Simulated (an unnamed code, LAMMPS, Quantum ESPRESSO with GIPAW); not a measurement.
# P6Al4Ca2O23: predicting 43Ca parameters site by site

The model is an aluminophosphate glass of 35 atoms, P6Al4Ca2O23, relaxed by DFT.

```csv
atom,surroundings,mean bond (Å)
Ca11,Ca[5],2.352
Ca12,Ca[5],2.346
```

Q: Estimate the NMR parameters of these atoms (PBE; GIPAW shieldings, PAW field gradients).

σ_iso holds no macroscopic shape term. C_Q is for 43Ca.

```csv
atom,σ_iso (ppm),span (ppm),C_Q (MHz),η_Q
Ca11,1124,58,-2.25,0.56
Ca12,1103,158,6.16,0.53
```

A cell this small, quenched at 50 K/ps, samples local units but gives no reliable shares of them. Strain and the lack of motion tend to raise the couplings of tetrahedral and modifier sites above measured ones. The response used a single k-point, (¼, ¼, ¼). In tests on three oxide cells of about 25 atoms that left errors of 1 to 3.5 ppm on Si and Al, under 1 ppm on B, Li and H and 5 to 12 ppm on O (r.m.s., against a shifted 2×2×2 mesh); other nuclei were not tested. Spans missed by up to 10 ppm on Si and Al and by tens of ppm on O, so none are given for anions.

Source: calculation with the unnamed code and Quantum ESPRESSO with GIPAW.

Measured cost of this study's runs, whether or not they are used above (PBE, Ca2Al4P6O23, 35 atoms), on shared hosts:

| program | run | k-mesh | cutoff | hardware | wall time |
| --- | --- | --- | --- | --- | --- |
| unnamed code | SCF and fields at the nuclei | 2×2×2 | 420 eV | 4 threads of Arm Neoverse V1 | 20 s |

Each time is that of one step. Some steps read the files of earlier runs, which need not all be listed here.

[Logs are printed without paths, hosts, clocks, repeated set-up lines and the standing remarks that a program may print on its own settings, such as how far it seeks lower states.]

[Hosts, paths, dates, database ids (printed as entryN), source tags and the programs' standing remarks are cut or masked in the printed files.]

[Where a shifted k mesh is named, it is that of the shielding runs; field gradients and relaxations by the unnamed code can have run on the unshifted mesh.]

[This study's Quantum ESPRESSO runs used a patched development version (8.0dev).]
